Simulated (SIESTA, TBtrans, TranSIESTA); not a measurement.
# BN in line between two W chains (relaxed at zero bias, lead layers held): electron transport, part 6 of 6

Aim: the current through BN in line between two W chains (relaxed at zero bias, lead layers held) as the bias grows, with the potential solved under bias. The current runs along the third cell vector; the first and last atoms are layers of the leads.

SIESTA 5.4.2, TranSIESTA 5.4.2 and TBtrans 5.4.2; PBE, numerical atomic orbitals (SZP), PseudoDojo norm-conserving files converted to PSML; Green functions with half-infinite leads (the session's first sound run).

So far, transmission at the Fermi level: step 5 (T(E) at 0 V, case first run) 0.579; step 7 (bias -0.3 V) 0.593; step 9 (bias -0.6 V) 0.607; step 12 (bias -0.9 V) 0.620.

## Step 15: Self-consistent junction, 0 V: weight = 0.01 and history = 16

This step: PBE, numerical atomic orbitals (SZP), PseudoDojo norm-conserving files converted to PSML; open system by non-equilibrium Green functions (TranSIESTA 5.4.2).

Changed here: weight 0.01, history 16. The mixing changes the road to self-consistency and should leave the result alone.

File DEV.fdf:

```
SystemLabel DEV
NumberOfAtoms 14
NumberOfSpecies 3
%block ChemicalSpeciesLabel
  1 74 W
  2 5 B
  3 7 N
%endblock ChemicalSpeciesLabel
LatticeConstant 1.0 Ang
%block LatticeVectors
  9.000000 0.000000 0.000000
  0.000000 9.000000 0.000000
  0.000000 0.000000 29.625000
%endblock LatticeVectors
AtomicCoordinatesFormat Ang
%block AtomicCoordinatesAndAtomicSpecies
  4.500000 4.500000 1.125000 1
  4.500000 4.500000 3.375000 1
  4.500000 4.500000 5.625000 1
  4.500000 4.500000 7.875000 1
  4.500000 4.500000 10.165187 1
  4.500000 4.500000 12.242189 1
  4.500000 4.500000 14.250612 2
  4.500000 4.500000 15.528091 3
  4.500000 4.500000 17.381897 1
  4.500000 4.500000 19.482491 1
  4.500000 4.500000 21.750000 1
  4.500000 4.500000 24.000000 1
  4.500000 4.500000 26.250000 1
  4.500000 4.500000 28.500000 1
%endblock AtomicCoordinatesAndAtomicSpecies
XC.Functional GGA
XC.Authors PBE
PAO.BasisSize SZP
PAO.EnergyShift 0.01 Ry
PAO.SplitNorm 0.15
Mesh.Cutoff 300 Ry
ElectronicTemperature 300 K
Spin non-polarized
MaxSCFIterations 200
SCF.MustConverge true
SCF.DM.Tolerance 0.002
SCF.H.Tolerance 0.03 eV
TS.SCF.DM.Tolerance 0.0001
TS.SCF.H.Tolerance 2.205e-04 Ry
SCF.Mixer.Method Pulay
SCF.Mixer.Weight 0.01
SCF.Mixer.History 16
WriteMullikenPop 1
%block kgrid.MonkhorstPack
  1 0 0 0.0
  0 1 0 0.0
  0 0 6 0.0
%endblock kgrid.MonkhorstPack
%block TS.Elecs
  Left
  Right
%endblock TS.Elecs
%block TS.Elec.Left
  HS ELEC.TSHS
  chemical-potential Left
  semi-inf-direction -A3
  electrode-position 1
  bulk true
  Eta 0.0001 eV
  Out-of-core true
  tbt.Out-of-core false
%endblock TS.Elec.Left
%block TS.Elec.Right
  HS ELEC.TSHS
  chemical-potential Right
  semi-inf-direction +A3
  electrode-position end -1
  bulk true
  Eta 0.0001 eV
  Out-of-core true
  tbt.Out-of-core false
%endblock TS.Elec.Right
%block TS.ChemPots
  Left
  Right
%endblock TS.ChemPots
%block TS.ChemPot.Left
  mu V/2
  contour.eq
    begin
      C-Left
      T-Left
    end
%endblock TS.ChemPot.Left
%block TS.Contour.C-Left
  part circle
  from -100.0 eV + V/2 to -10 kT + V/2
  points 40
  method g-legendre
%endblock TS.Contour.C-Left
%block TS.Contour.T-Left
  part tail
  from prev to inf
  points 10
  method g-fermi
%endblock TS.Contour.T-Left
%block TS.ChemPot.Right
  mu -V/2
  contour.eq
    begin
      C-Right
      T-Right
    end
%endblock TS.ChemPot.Right
%block TS.Contour.C-Right
  part circle
  from -100.0 eV - V/2 to -10 kT - V/2
  points 40
  method g-legendre
%endblock TS.Contour.C-Right
%block TS.Contour.T-Right
  part tail
  from prev to inf
  points 10
  method g-fermi
%endblock TS.Contour.T-Right
TS.Elecs.Neglect.Principal true
TS.Contours.Eq.Pole 2.5 eV
%block TS.Contours.nEq
  neq
%endblock TS.Contours.nEq
%block TS.Contour.nEq.neq
  part line
  from -|V|/2 - 5 kT to |V|/2 + 5 kT
  delta 0.02 eV
  method mid-rule
%endblock TS.Contour.nEq.neq
SaveElectrostaticPotential true
DM.UseSaveDM true
SolutionMethod transiesta
TS.Voltage 0 eV
TS.SCF.dQ.Converge false
TS.Contours.nEq.Eta 0.005 eV
```

On the command line:

```
$ OMP_NUM_THREADS=1 mpirun -n 4 siesta DEV.fdf > main.v0.scf0.out
```

The log of the run:

```text
[...]
initatomlists: Number of atoms, orbitals, and projectors:     14   174   400
siesta: k-grid: Number of k-points = 4
ts: Voltage                                         =    0.0000 Volts
Attempting to read DM, EDM from TSDE file... Failed...
Attempting to read DM from file... Failed...
InitMesh: MESH = 96 x 96 x 320 = 2949120
[...]
iscf     Eharris(eV)        E_KS(eV)     FreeEng(eV)     dDmax    Ef(eV) dHmax(eV)
[...]
ts-scf:   25   -32301.331549   -32301.366700   -32301.366700  0.000506 -2.959715  0.011452
[...]
ts-q:    63.259    54.871     0.821    54.855     0.949  0.680E-02
ts-scf:   28   -32301.396050   -32301.389831   -32301.389831  0.000093 -2.959715  0.001122
[...]
SCF Convergence by DM+H criterion
max |DM_out - DM_in|         :     0.0000930478
max |H_out - H_in|      (eV) :     0.0011216561
     Q(TS) - Q(dev)          :     0.0067978233
SCF cycle converged after 28 iterations
Total charge                  [Q]  :    176.00680
Excess charge                [dQ]  :  6.79782E-03
siesta:         Total =  -25026.896521
siesta:         Fermi =      -2.959715
dhscf: Vacuum level (max, mean) =    0.632531    0.021407 eV
Job completed
```

Wall time 42 s (4 MPI ranks of Arm Neoverse V1, shared host); peak memory 1.1 GiB.

This step gave:

| Item | Value |
| --- | --- |
| excess charge of the open region | 0.0068 e |

The open region is not held to a fixed charge; it ends 0.0068 electron over neutrality, which is small. The largest force on an atom between the electrode layers and over 3 Å from them is 2.9 eV/Å.

## Step 16: Transmission at zero bias: weight = 0.01 and history = 16

This step: PBE, numerical atomic orbitals (SZP), PseudoDojo norm-conserving files converted to PSML; open system by non-equilibrium Green functions (TBtrans 5.4.2).

File TBT.fdf:

```
TS.Voltage 0 eV
%block TBT.k
  1 0 0 0.0
  0 1 0 0.0
  0 0 1 0.0
%endblock TBT.k
%block TBT.Contour.line
  from -2.0125 eV to 2.0125 eV
  delta 0.025 eV
  method mid-rule
%endblock TBT.Contour.line
TBT.T.Bulk true
TBT.DOS.Gf true
TBT.T.Eig 3
TBT.Elecs.Eta 0.0001 eV
TBT.DOS.A true
TBT.Current.Orb true
%include DEV.fdf
```

On the command line:

```
$ OMP_NUM_THREADS=1 mpirun -n 4 tbtrans TBT.fdf > main.v0.tbt0.out
```

The log of the run:

```text
[set-up: chosen lines alone; mixer, timer, moment and ruler lines and repeats of a warning are left out throughout]
                           *  WELCOME TO TBtrans  *
reinit: Reading from file TBT.fdf
reinit: System Label: DEV
tbt: Number of transport k-points = 1
tbt: Electronic temperature (reference)             =  300.0000 K
tbt: No applied bias
tbt:           >> Electrodes <<
tbt: >> Left
tbt:   Chemical shift                               =    0.000000 eV
tbt:   Electronic temperature                       =  300.000000 K
[...]
tbt:   Electronic temperature                       =  300.000000 K
tbt:   Electrode self-energy imaginary Eta          =  0.1000E-03 eV
ts:              >> TBtrans contour <<
 Left principal cell is perfect!
 Right principal cell is perfect!
Region (6): [A]-device
  [ 5 -- 10 ]
  [ 1 -- 4 ]
  [ 5 -- 8 ]
  [ 11 -- 14 ]
  [ 7 -- 10 ]
Region (2): [TRI] device region
tbt: [memory] sum of electrode and sparse: 648.602 kB
tbt: Estimated file size of DEV.TBT.nc: 2.617 MB
[...]
Currents (ensure entire Fermi function window):
Left -> Right, V [V] / I [A]:  0.00000     V /  0.00000     A
Left -> Right, V [V] / P [W]:  0.00000     V /  0.00000     W
```

Run time: 1.4 s. Hardware: 4 MPI ranks; peak memory 0.2 GiB.

Numbers from this step:

```
transmission at the Fermi level : 0.5789
conductance                     : 0.5792 G₀
thermopower                     : -3.506 μV/K
```

One spin. Transmission against energy, zero at the Fermi level:

energy (eV), transmission and a bar:
```
   -2.000       0.56 ##############
   -1.900       0.52 #############
   -1.800       0.50 ############
   -1.700       0.47 ############
   -1.600       0.46 ###########
   -1.500       0.45 ###########
   -1.400       0.44 ###########
   -1.300       0.43 ##########
   -1.200       0.43 ##########
   -1.100       0.43 ##########
   -1.000       0.43 ##########
   -0.900       0.43 ##########
   -0.800       0.44 ###########
   -0.700       0.45 ###########
   -0.600       0.46 ###########
   -0.500       0.47 ############
   -0.400       0.49 ############
   -0.300       0.51 ############
   -0.200       0.53 #############
   -0.100       0.55 ##############
    0.000       0.58 ##############
    0.100       0.61 ###############
    0.200       0.64 ################
    0.300       0.68 #################
    0.400       0.71 ##################
    0.500       0.75 ###################
    0.600       0.80 ####################
    0.700       0.84 ######################
    0.800       0.89 #######################
    0.900       0.94 ########################
    1.000       0.99 ##########################
    1.100       1.03 ###########################
    1.200       1.08 ############################
    1.300       1.11 #############################
    1.400       1.14 ##############################
    1.475       1.15 ##############################
    1.500       1.15 ##############################
    1.600       1.12 #############################
    1.700       1.01 ##########################
    1.800       0.67 #################
    1.900       0.05 
    2.000       0.06
```

The conductance is 0.579 G0, within 0.5 % of that of the case first run. The largest eigenchannels at the Fermi level pass 0.27, 0.27 and 0.041. By hand: Mott's formula S = −(π²k²T/3e) d ln T/dE has the factor 7.33 µV/K × eV at 300 K; T(−0.05 eV) = 0.5654 and T(+0.05 eV) = 0.5931 give a slope of 0.478 per eV and S ≈ -3.51 µV/K, against -3.51 from the full integral.

## Step 17: Current against voltage, case weight 0.01, history 16

This step: PBE, numerical atomic orbitals (SZP), PseudoDojo norm-conserving files converted to PSML; open system by non-equilibrium Green functions (SIESTA post-processed).

The current through one cell, both spins by bias:

| bias (V) | self-consistent (μA) | from the zero-bias transmission (μA) |
| --- | --- | --- |
| 0.000 | 0 | 0 |
| -0.300 | -13.8 | -13.5 |
| -0.600 | -28.4 | -27.1 |

## Step 18: Results

| Item | Value |
| --- | --- |
| conductance, first run | 0.579 G₀ |
| conductance, weight 0.01, history 16 | 0.579 G₀ |
| largest force component left on a free atom in the relaxation shown, at its settings | 0.0270 eV/Å |
| current at -0.9 V, first run | -43.8 μA |
| current at -0.6 V, weight 0.01, history 16 | -28.4 μA |

In words: The junction conducts 0.579 G0 at zero bias and carries -43.8 μA at -0.9 V. In the case first run the junction passes 9.7 % of what the lead's channels allow. At -0.9 V the self-consistent current is 1.1 times what the zero-bias transmission gives. No spin polarisation was allowed, although thin structures of W can carry moments. The leads are evenly spaced chains of single atoms, an idealisation: real ones can dimerise or buckle, and some carry moments. Spin-orbit coupling is left out. Of the session's 19 records, 5 are not shown: repeated electrode runs and relaxations, cycles of the same form as earlier ones, some side tests of settings, or summaries that rest on unsound runs.

[Logs are printed without paths, hosts, clocks, repeated set-up lines and the standing remarks that a program may print on its own settings, such as how far it seeks lower states.]

[Hosts, paths, dates, database ids (printed as entryN), source tags and the programs' standing remarks are cut or masked in the printed files.]

[The hand estimate by Mott's formula is printed only where it lies within 25 % of the full integral.]
